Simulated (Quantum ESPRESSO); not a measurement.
# bismuthene, 1 layer: a series in biaxial strain, part 5 of 6

What law, if any, do the results for bismuthene, 1 layer follow against biaxial strain?

Quantum ESPRESSO 7.5; plane-wave DFT, PBE, GBRV ultrasoft pseudopotentials.

So far. Step 3 (Relaxation with pw.x, -4 %): The relaxation lowers the energy by 11 meV an atom. Step 6 (Bands along a path, -4 %): Along this path the valence top lies at Γ and the conduction bottom between Γ and M.

## Step 7: Relaxing the ions, -3 %

The input, m1.relax.in:

```
&control
  prefix = 'm1.relax'
  outdir = './out'
  pseudo_dir = './pseudo'
  nstep = 40
  forc_conv_thr = 0.0003
  calculation = 'relax'
  tstress = .true.
/
&system
  ibrav = 0
  nat = 2
  ntyp = 1
  ecutwfc = 50
  ecutrho = 250
  occupations = 'smearing'
  smearing = 'fd'
  degauss = 0.002
/
&electrons
  conv_thr = 1e-09
  mixing_beta = 0.4
  electron_maxstep = 120
  mixing_mode = 'plain'
/
&ions
/
ATOMIC_SPECIES
  Bi  208.9804  bi_pbe_v1.uspp.F.UPF
CELL_PARAMETERS angstrom
  4.20823140815000 0.00000000000000 0.00000000000000
  -2.10411570456000 3.64443530503000 0.00000000000000
  0.00000000000000 0.00000000000000 16.74000000000000
ATOMIC_POSITIONS crystal
  Bi  0.666666666700 0.333333333300 0.448398542000
  Bi  0.333333333300 0.666666666700 0.551601458000
K_POINTS automatic
  12 12 1 0 0 0
```

The run is started by

```
$ OMP_NUM_THREADS=1 mpirun -n 4 pw.x -nk 4 -in m1.relax.in > m1.relax.out
```

The program printed:

```text
[banner, memory and clock lines left out]
Program PWSCF v.7.5 starts
[...]
Message from routine setup:
[...]
number of electrons       =        30.00
     number of Kohn-Sham states=           19
     kinetic-energy cutoff     =      50.0000  Ry
     charge density cutoff     =     250.0000  Ry
[...]
number of k points=    19  Fermi-Dirac smearing, width (Ry)=  0.0020
[...]
Dense  grid:   115437 G-vectors     FFT dimensions: (  45,  45, 160)
[...]
negative rho (up, down):  9.033E-02 0.000E+00
     Starting wfcs are   18 randomized atomic wfcs +    1 random wfcs
[...]
negative rho (up, down):  8.443E-02 0.000E+00
[...]
estimated scf accuracy    <       1.45558393 Ry
[...]
negative rho (up, down):  8.514E-02 0.000E+00
[...]
estimated scf accuracy    <       0.12979583 Ry
[...]
negative rho (up, down):  8.652E-02 0.000E+00
[...]
estimated scf accuracy    <       0.00607423 Ry
[...]
negative rho (up, down):  8.800E-02 0.000E+00
[...]
estimated scf accuracy    <       0.00084659 Ry
[...]
negative rho (up, down):  8.795E-02 0.000E+00
[...]
estimated scf accuracy    <       0.00014137 Ry
[...]
negative rho (up, down):  8.796E-02 0.000E+00
[...]
estimated scf accuracy    <       0.00000374 Ry
[...]
negative rho (up, down):  8.801E-02 0.000E+00
[...]
estimated scf accuracy    <       0.00001476 Ry
[...]
negative rho (up, down):  8.801E-02 0.000E+00
[...]
estimated scf accuracy    <       0.00000009 Ry
[...]
negative rho (up, down):  8.801E-02 0.000E+00
[...]
estimated scf accuracy    <       0.00000003 Ry
[...]
negative rho (up, down):  8.802E-02 0.000E+00
[...]
estimated scf accuracy    <       0.00000004 Ry
[...]
negative rho (up, down):  8.802E-02 0.000E+00
[...]
estimated scf accuracy    <          2.8E-09 Ry
[...]
negative rho (up, down):  8.802E-02 0.000E+00
[...]
estimated scf accuracy    <          3.7E-09 Ry
[...]
negative rho (up, down):  8.802E-02 0.000E+00
[...]
the Fermi energy is     0.1235 ev
!    total energy              =    -370.52886331 Ry
     estimated scf accuracy    <          4.9E-10 Ry
     smearing contrib. (-TS)   =      -0.00000002 Ry
     internal energy E=F+TS    =    -370.52886329 Ry
[...]
one-electron contribution =    -791.24329247 Ry
     hartree contribution      =     402.91351459 Ry
     xc contribution           =    -129.23998918 Ry
     ewald contribution        =     147.04090376 Ry
     convergence has been achieved in  13 iterations
     negative rho (up, down):  8.802E-02 0.000E+00
[...]
Total force =     0.024516     Total SCF correction =     0.000037
[...]
negative rho (up, down):  8.802E-02 0.000E+00
[...]
negative rho (up, down):  8.466E-02 0.000E+00
[...]
negative rho (up, down):  8.469E-02 0.000E+00
[...]
estimated scf accuracy    <       0.00001601 Ry
[...]
negative rho (up, down):  8.474E-02 0.000E+00
[...]
estimated scf accuracy    <       0.00000287 Ry
[...]
negative rho (up, down):  8.476E-02 0.000E+00
[...]
estimated scf accuracy    <       0.00000013 Ry
[...]
negative rho (up, down):  8.477E-02 0.000E+00
[...]
estimated scf accuracy    <       0.00000001 Ry
[...]
negative rho (up, down):  8.477E-02 0.000E+00
[...]
estimated scf accuracy    <          1.2E-09 Ry
[...]
negative rho (up, down):  8.477E-02 0.000E+00
[...]
the Fermi energy is     0.1668 ev
!    total energy              =    -370.52935813 Ry
     estimated scf accuracy    <          5.5E-10 Ry
     smearing contrib. (-TS)   =      -0.00000002 Ry
     internal energy E=F+TS    =    -370.52935811 Ry
[...]
one-electron contribution =    -788.90106925 Ry
     hartree contribution      =     401.75631527 Ry
     xc contribution           =    -129.23175729 Ry
     ewald contribution        =     145.84715316 Ry
     convergence has been achieved in   6 iterations
     negative rho (up, down):  8.477E-02 0.000E+00
[...]
Total force =     0.015882     Total SCF correction =     0.000013
[...]
negative rho (up, down):  8.477E-02 0.000E+00
[...]
negative rho (up, down):  8.212E-02 0.000E+00
[...]
negative rho (up, down):  8.219E-02 0.000E+00
[...]
estimated scf accuracy    <       0.00001923 Ry
[...]
negative rho (up, down):  8.226E-02 0.000E+00
[...]
estimated scf accuracy    <       0.00000353 Ry
[...]
negative rho (up, down):  8.229E-02 0.000E+00
[...]
estimated scf accuracy    <       0.00000014 Ry
[...]
negative rho (up, down):  8.230E-02 0.000E+00
[...]
estimated scf accuracy    <       0.00000001 Ry
[...]
negative rho (up, down):  8.230E-02 0.000E+00
[...]
estimated scf accuracy    <          2.3E-09 Ry
[...]
negative rho (up, down):  8.230E-02 0.000E+00
[...]
estimated scf accuracy    <          3.8E-10 Ry
[...]
negative rho (up, down):  8.231E-02 0.000E+00
[...]
estimated scf accuracy    <          1.1E-10 Ry
[...]
negative rho (up, down):  8.231E-02 0.000E+00
[...]
estimated scf accuracy    <          9.1E-11 Ry
[...]
negative rho (up, down):  8.231E-02 0.000E+00
[...]
the Fermi energy is     0.2119 ev
!    total energy              =    -370.52966184 Ry
     estimated scf accuracy    <          2.5E-11 Ry
     smearing contrib. (-TS)   =      -0.00000003 Ry
     internal energy E=F+TS    =    -370.52966181 Ry
[...]
one-electron contribution =    -786.31752877 Ry
     hartree contribution      =     400.47925723 Ry
     xc contribution           =    -129.22281942 Ry
     ewald contribution        =     144.53142916 Ry
     convergence has been achieved in   9 iterations
     negative rho (up, down):  8.231E-02 0.000E+00
[...]
Total force =     0.006684     Total SCF correction =     0.000040
[...]
negative rho (up, down):  8.231E-02 0.000E+00
[...]
negative rho (up, down):  8.234E-02 0.000E+00
[...]
negative rho (up, down):  8.240E-02 0.000E+00
[...]
estimated scf accuracy    <       0.00001032 Ry
[...]
negative rho (up, down):  8.246E-02 0.000E+00
[...]
estimated scf accuracy    <       0.00000190 Ry
[...]
negative rho (up, down):  8.249E-02 0.000E+00
[...]
estimated scf accuracy    <       0.00000008 Ry
[...]
negative rho (up, down):  8.250E-02 0.000E+00
[...]
estimated scf accuracy    <          8.7E-09 Ry
[...]
negative rho (up, down):  8.250E-02 0.000E+00
[...]
estimated scf accuracy    <          1.9E-09 Ry
[...]
negative rho (up, down):  8.250E-02 0.000E+00
[...]
estimated scf accuracy    <          4.0E-10 Ry
[...]
negative rho (up, down):  8.250E-02 0.000E+00
[...]
estimated scf accuracy    <          1.8E-10 Ry
[...]
negative rho (up, down):  8.250E-02 0.000E+00
[...]
estimated scf accuracy    <          1.1E-10 Ry
[...]
negative rho (up, down):  8.250E-02 0.000E+00
[...]
the Fermi energy is     0.2411 ev
!    total energy              =    -370.52972756 Ry
     estimated scf accuracy    <          5.3E-12 Ry
     smearing contrib. (-TS)   =      -0.00000004 Ry
     internal energy E=F+TS    =    -370.52972752 Ry
[...]
one-electron contribution =    -784.43577701 Ry
     hartree contribution      =     399.54853353 Ry
     xc contribution           =    -129.21634212 Ry
     ewald contribution        =     143.57385808 Ry
     convergence has been achieved in   9 iterations
     negative rho (up, down):  8.250E-02 0.000E+00
[...]
Total force =     0.000090     Total SCF correction =     0.000018
[...]
negative rho (up, down):  8.250E-02 0.000E+00
[...]
```

Wall time 90 s (4 MPI ranks of Arm Neoverse V1, shared host); peak memory 0.72 GiB; 6 min of CPU time.

Relaxation path:

```csv
step,energy less that of the first step (eV),largest force (eV/Å)
1,0.0000,0.4457
2,-0.0067,0.2887
3,-0.0109,0.1215
4,-0.0118,0.0016
```

The atoms that moved most (Å):

| atom | dx | dy | dz | length |
| --- | --- | --- | --- | --- |
| Bi1 | 0.000 | 0.000 | -0.027 | 0.027 |
| Bi2 | 0.000 | 0.000 | 0.027 | 0.027 |

Final coordinates:

```xyz
2
Lattice="4.2082 0.0000 0.0000 -2.1041 3.6444 0.0000 0.0000 0.0000 16.7400" Properties=species:S:1:pos:R:3
Bi    2.1041    1.2148    7.4796
Bi    0.0000    2.4296    9.2604
```

The relaxation lowers the energy by 6 meV an atom.

This step gave:

```
free energy  : -5041.3138 eV
Fermi energy : 0.2411 eV
```

## Step 8: Ground state, -3 %

The input, m1.scf.in:

```
&control
  prefix = 'm1.scf'
  outdir = './out'
  pseudo_dir = './pseudo'
  calculation = 'scf'
  tprnfor = .true.
/
&system
  ibrav = 0
  nat = 2
  ntyp = 1
  ecutwfc = 40
  ecutrho = 200
  occupations = 'smearing'
  smearing = 'fd'
  degauss = 0.002
  nbnd = 19
/
&electrons
  conv_thr = 1e-09
  mixing_beta = 0.4
  electron_maxstep = 120
  mixing_mode = 'plain'
/
ATOMIC_SPECIES
  Bi  208.9804  bi_pbe_v1.uspp.F.UPF
CELL_PARAMETERS angstrom
  4.20823140815000 0.00000000000000 0.00000000000000
  -2.10411570456000 3.64443530503000 0.00000000000000
  0.00000000000000 0.00000000000000 16.74000000000000
ATOMIC_POSITIONS crystal
  Bi  0.666666666700 0.333333333300 0.446809768000
  Bi  0.333333333300 0.666666666700 0.553190232000
K_POINTS automatic
  12 12 1 0 0 0
```

The run is started by

```
$ OMP_NUM_THREADS=1 mpirun -n 4 pw.x -nk 4 -in m1.scf.in > m1.scf.out
```

The program printed:

```text
[banner, memory and clock lines left out]
Program PWSCF v.7.5 starts
[...]
Message from routine setup:
[...]
number of electrons       =        30.00
     number of Kohn-Sham states=           19
     kinetic-energy cutoff     =      40.0000  Ry
     charge density cutoff     =     200.0000  Ry
[...]
number of k points=    19  Fermi-Dirac smearing, width (Ry)=  0.0020
[...]
Dense  grid:    82709 G-vectors     FFT dimensions: (  36,  36, 144)
[...]
negative rho (up, down):  1.014E-01 0.000E+00
     Starting wfcs are   18 randomized atomic wfcs +    1 random wfcs
[...]
negative rho (up, down):  9.385E-02 0.000E+00
[...]
estimated scf accuracy    <       1.45566383 Ry
[...]
negative rho (up, down):  9.443E-02 0.000E+00
[...]
estimated scf accuracy    <       0.13299134 Ry
[...]
negative rho (up, down):  9.588E-02 0.000E+00
[...]
estimated scf accuracy    <       0.00599089 Ry
[...]
negative rho (up, down):  9.756E-02 0.000E+00
[...]
estimated scf accuracy    <       0.00089258 Ry
[...]
negative rho (up, down):  9.747E-02 0.000E+00
[...]
estimated scf accuracy    <       0.00019090 Ry
[...]
negative rho (up, down):  9.748E-02 0.000E+00
[...]
estimated scf accuracy    <       0.00000502 Ry
[...]
negative rho (up, down):  9.754E-02 0.000E+00
[...]
estimated scf accuracy    <       0.00001428 Ry
[...]
negative rho (up, down):  9.754E-02 0.000E+00
[...]
estimated scf accuracy    <       0.00000013 Ry
[...]
negative rho (up, down):  9.754E-02 0.000E+00
[...]
estimated scf accuracy    <       0.00000019 Ry
[...]
negative rho (up, down):  9.754E-02 0.000E+00
[...]
the Fermi energy is     0.2432 ev
!    total energy              =    -370.52703220 Ry
     estimated scf accuracy    <          5.0E-10 Ry
     smearing contrib. (-TS)   =      -0.00000004 Ry
     internal energy E=F+TS    =    -370.52703216 Ry
[...]
one-electron contribution =    -784.43763226 Ry
     hartree contribution      =     399.55218647 Ry
     xc contribution           =    -129.21544432 Ry
     ewald contribution        =     143.57385796 Ry
     convergence has been achieved in  10 iterations
     negative rho (up, down):  9.754E-02 0.000E+00
[...]
Total force =     0.000211     Total SCF correction =     0.000125
[...]
```

Wall time 18 s (4 MPI ranks); peak memory 0.44 GiB; 71 s of CPU time.

This step gave:

```
free energy                          : -5041.2771 eV
Fermi energy                         : 0.2432 eV
valence top, on the run's zero       : -0.04051 eV
conduction bottom, on the run's zero : 0.5213 eV
gap by band count                    : 0.5619 eV
```

## Step 9: Relaxation with pw.x, 3 %

The input, m7.relax.in:

```
&control
  prefix = 'm7.relax'
  outdir = './out'
  pseudo_dir = './pseudo'
  nstep = 40
  forc_conv_thr = 0.0003
  calculation = 'relax'
  tstress = .true.
/
&system
  ibrav = 0
  nat = 2
  ntyp = 1
  ecutwfc = 50
  ecutrho = 250
  occupations = 'smearing'
  smearing = 'fd'
  degauss = 0.002
/
&electrons
  conv_thr = 1e-09
  mixing_beta = 0.4
  electron_maxstep = 120
  mixing_mode = 'plain'
/
&ions
/
ATOMIC_SPECIES
  Bi  208.9804  bi_pbe_v1.uspp.F.UPF
CELL_PARAMETERS angstrom
  4.46853438185000 0.00000000000000 0.00000000000000
  -2.23426719144000 3.86986429297000 0.00000000000000
  0.00000000000000 0.00000000000000 16.74000000000000
ATOMIC_POSITIONS crystal
  Bi  0.666666666700 0.333333333300 0.448398542000
  Bi  0.333333333300 0.666666666700 0.551601458000
K_POINTS automatic
  12 12 1 0 0 0
```

The run is started by

```
$ OMP_NUM_THREADS=1 mpirun -n 4 pw.x -nk 4 -in m7.relax.in > m7.relax.out
```

The program printed:

```text
[banner, memory and clock lines left out]
Program PWSCF v.7.5 starts
[...]
Message from routine setup:
[...]
number of electrons       =        30.00
     number of Kohn-Sham states=           19
     kinetic-energy cutoff     =      50.0000  Ry
     charge density cutoff     =     250.0000  Ry
[...]
number of k points=    19  Fermi-Dirac smearing, width (Ry)=  0.0020
[...]
Dense  grid:   130539 G-vectors     FFT dimensions: (  45,  45, 160)
[...]
negative rho (up, down):  9.015E-02 0.000E+00
     Starting wfcs are   18 randomized atomic wfcs +    1 random wfcs
[...]
negative rho (up, down):  8.413E-02 0.000E+00
[...]
estimated scf accuracy    <       1.46418026 Ry
[...]
negative rho (up, down):  8.479E-02 0.000E+00
[...]
estimated scf accuracy    <       0.13457054 Ry
[...]
negative rho (up, down):  8.630E-02 0.000E+00
[...]
estimated scf accuracy    <       0.00577188 Ry
[...]
negative rho (up, down):  8.703E-02 0.000E+00
[...]
estimated scf accuracy    <       0.00074154 Ry
[...]
negative rho (up, down):  8.744E-02 0.000E+00
[...]
estimated scf accuracy    <       0.00009059 Ry
[...]
negative rho (up, down):  8.742E-02 0.000E+00
[...]
estimated scf accuracy    <       0.00000498 Ry
[...]
negative rho (up, down):  8.744E-02 0.000E+00
[...]
estimated scf accuracy    <       0.00000407 Ry
[...]
negative rho (up, down):  8.746E-02 0.000E+00
[...]
estimated scf accuracy    <       0.00000050 Ry
[...]
negative rho (up, down):  8.747E-02 0.000E+00
[...]
estimated scf accuracy    <       0.00000008 Ry
[...]
negative rho (up, down):  8.746E-02 0.000E+00
[...]
estimated scf accuracy    <          7.8E-09 Ry
[...]
negative rho (up, down):  8.746E-02 0.000E+00
[...]
estimated scf accuracy    <          1.1E-09 Ry
[...]
negative rho (up, down):  8.747E-02 0.000E+00
[...]
the Fermi energy is    -0.7044 ev
!    total energy              =    -370.52909663 Ry
     estimated scf accuracy    <          9.2E-10 Ry
     smearing contrib. (-TS)   =      -0.00000005 Ry
     internal energy E=F+TS    =    -370.52909658 Ry
[...]
one-electron contribution =    -727.65643836 Ry
     hartree contribution      =     370.62280489 Ry
     xc contribution           =    -129.12774236 Ry
     ewald contribution        =     115.63227925 Ry
     convergence has been achieved in  12 iterations
     negative rho (up, down):  8.747E-02 0.000E+00
[...]
Total force =     0.018796     Total SCF correction =     0.000226
[...]
negative rho (up, down):  8.747E-02 0.000E+00
[...]
negative rho (up, down):  8.960E-02 0.000E+00
[...]
negative rho (up, down):  8.956E-02 0.000E+00
[...]
estimated scf accuracy    <       0.00000822 Ry
[...]
negative rho (up, down):  8.951E-02 0.000E+00
[...]
estimated scf accuracy    <       0.00000162 Ry
[...]
negative rho (up, down):  8.949E-02 0.000E+00
[...]
estimated scf accuracy    <       0.00000005 Ry
[...]
negative rho (up, down):  8.948E-02 0.000E+00
[...]
estimated scf accuracy    <          8.0E-09 Ry
[...]
negative rho (up, down):  8.948E-02 0.000E+00
[...]
the Fermi energy is    -0.7357 ev
!    total energy              =    -370.52940470 Ry
     estimated scf accuracy    <          7.0E-10 Ry
     smearing contrib. (-TS)   =      -0.00000005 Ry
     internal energy E=F+TS    =    -370.52940465 Ry
[...]
one-electron contribution =    -729.20074662 Ry
     hartree contribution      =     371.38722674 Ry
     xc contribution           =    -129.13299742 Ry
     ewald contribution        =     116.41711265 Ry
     convergence has been achieved in   5 iterations
     negative rho (up, down):  8.948E-02 0.000E+00
[...]
Total force =     0.013754     Total SCF correction =     0.000033
[...]
negative rho (up, down):  8.948E-02 0.000E+00
[...]
negative rho (up, down):  9.110E-02 0.000E+00
[...]
negative rho (up, down):  9.104E-02 0.000E+00
[...]
estimated scf accuracy    <       0.00000994 Ry
[...]
negative rho (up, down):  9.098E-02 0.000E+00
[...]
estimated scf accuracy    <       0.00000196 Ry
[...]
negative rho (up, down):  9.096E-02 0.000E+00
[...]
estimated scf accuracy    <       0.00000006 Ry
[...]
negative rho (up, down):  9.094E-02 0.000E+00
[...]
estimated scf accuracy    <          9.7E-09 Ry
[...]
negative rho (up, down):  9.094E-02 0.000E+00
[...]
estimated scf accuracy    <          8.6E-10 Ry
[...]
negative rho (up, down):  9.094E-02 0.000E+00
[...]
estimated scf accuracy    <          2.8E-10 Ry
[...]
negative rho (up, down):  9.094E-02 0.000E+00
[...]
the Fermi energy is    -0.7709 ev
!    total energy              =    -370.52963035 Ry
     estimated scf accuracy    <          2.2E-11 Ry
     smearing contrib. (-TS)   =      -0.00000004 Ry
     internal energy E=F+TS    =    -370.52963030 Ry
[...]
one-electron contribution =    -730.89514241 Ry
     hartree contribution      =     372.22566205 Ry
     xc contribution           =    -129.13875384 Ry
     ewald contribution        =     117.27860390 Ry
     convergence has been achieved in   7 iterations
     negative rho (up, down):  9.094E-02 0.000E+00
[...]
Total force =     0.008026     Total SCF correction =     0.000009
[...]
negative rho (up, down):  9.094E-02 0.000E+00
[...]
negative rho (up, down):  9.191E-02 0.000E+00
[...]
negative rho (up, down):  9.183E-02 0.000E+00
[...]
estimated scf accuracy    <       0.00001972 Ry
[...]
negative rho (up, down):  9.174E-02 0.000E+00
[...]
estimated scf accuracy    <       0.00000382 Ry
[...]
negative rho (up, down):  9.170E-02 0.000E+00
[...]
estimated scf accuracy    <       0.00000013 Ry
[...]
negative rho (up, down):  9.168E-02 0.000E+00
[...]
estimated scf accuracy    <       0.00000002 Ry
[...]
negative rho (up, down):  9.168E-02 0.000E+00
[...]
estimated scf accuracy    <          1.6E-09 Ry
[...]
negative rho (up, down):  9.167E-02 0.000E+00
[...]
estimated scf accuracy    <          1.8E-10 Ry
[...]
negative rho (up, down):  9.167E-02 0.000E+00
[...]
the Fermi energy is    -0.8211 ev
!    total energy              =    -370.52974330 Ry
     estimated scf accuracy    <          1.4E-11 Ry
     smearing contrib. (-TS)   =      -0.00000004 Ry
     internal energy E=F+TS    =    -370.52974325 Ry
[...]
one-electron contribution =    -733.26128607 Ry
     hartree contribution      =     373.39601956 Ry
     xc contribution           =    -129.14688298 Ry
     ewald contribution        =     118.48240623 Ry
     convergence has been achieved in   7 iterations
     negative rho (up, down):  9.167E-02 0.000E+00
[...]
Total force =     0.000236     Total SCF correction =     0.000006
[...]
negative rho (up, down):  9.167E-02 0.000E+00
[...]
negative rho (up, down):  9.167E-02 0.000E+00
[...]
negative rho (up, down):  9.167E-02 0.000E+00
[...]
estimated scf accuracy    <       0.00000002 Ry
[...]
negative rho (up, down):  9.167E-02 0.000E+00
[...]
estimated scf accuracy    <          3.1E-09 Ry
[...]
negative rho (up, down):  9.167E-02 0.000E+00
[...]
estimated scf accuracy    <          1.3E-10 Ry
[...]
negative rho (up, down):  9.167E-02 0.000E+00
[...]
estimated scf accuracy    <          2.1E-11 Ry
[...]
negative rho (up, down):  9.167E-02 0.000E+00
[...]
the Fermi energy is    -0.8196 ev
!    total energy              =    -370.52974340 Ry
     estimated scf accuracy    <          2.8E-12 Ry
     smearing contrib. (-TS)   =      -0.00000004 Ry
     internal energy E=F+TS    =    -370.52974336 Ry
[...]
one-electron contribution =    -733.19373301 Ry
     hartree contribution      =     373.36259906 Ry
     xc contribution           =    -129.14664833 Ry
     ewald contribution        =     118.44803892 Ry
     convergence has been achieved in   5 iterations
     negative rho (up, down):  9.167E-02 0.000E+00
[...]
Total force =     0.000001     Total SCF correction =     0.000006
[...]
negative rho (up, down):  9.167E-02 0.000E+00
[...]
```

Run time: 1.8 min. Hardware: 4 MPI ranks; peak memory 0.84 GiB.

Step by step:

| step | energy less that of the first step (eV) | largest force (eV/Å) |
| --- | --- | --- |
| 1 | 0.0000 | 0.3417 |
| 2 | -0.0042 | 0.2501 |
| 3 | -0.0073 | 0.1459 |
| 4 | -0.0088 | 0.0043 |
| 5 | -0.0088 | 0.0000 |

The atoms that moved most (Å):

| atom | dx | dy | dz | length |
| --- | --- | --- | --- | --- |
| Bi1 | 0.000 | 0.000 | 0.025 | 0.025 |
| Bi2 | 0.000 | 0.000 | -0.025 | 0.025 |

The relaxed structure:

```xyz
2
Lattice="4.4685 0.0000 0.0000 -2.2343 3.8699 0.0000 0.0000 0.0000 16.7400" Properties=species:S:1:pos:R:3
Bi    2.2343    1.2900    7.5315
Bi    0.0000    2.5799    9.2085
```

The relaxation lowers the energy by 4 meV an atom.

This step gave:

```
free energy  : -5041.3140 eV
Fermi energy : -0.8196 eV
```

[end of part 5 of 6]

[Logs are printed without paths, hosts, clocks, repeated set-up lines and the standing remarks that a program may print on its own settings, such as how far it seeks lower states.]

[Hosts, paths, dates, database ids (printed as entryN), source tags and the programs' standing remarks are cut or masked in the printed files.]

[Maps of the electrostatic potential energy from the unnamed code leave out the sawtooth potential of an applied field or a dipole correction, so their vacuum need not be flat; planar profiles and work functions include it.]
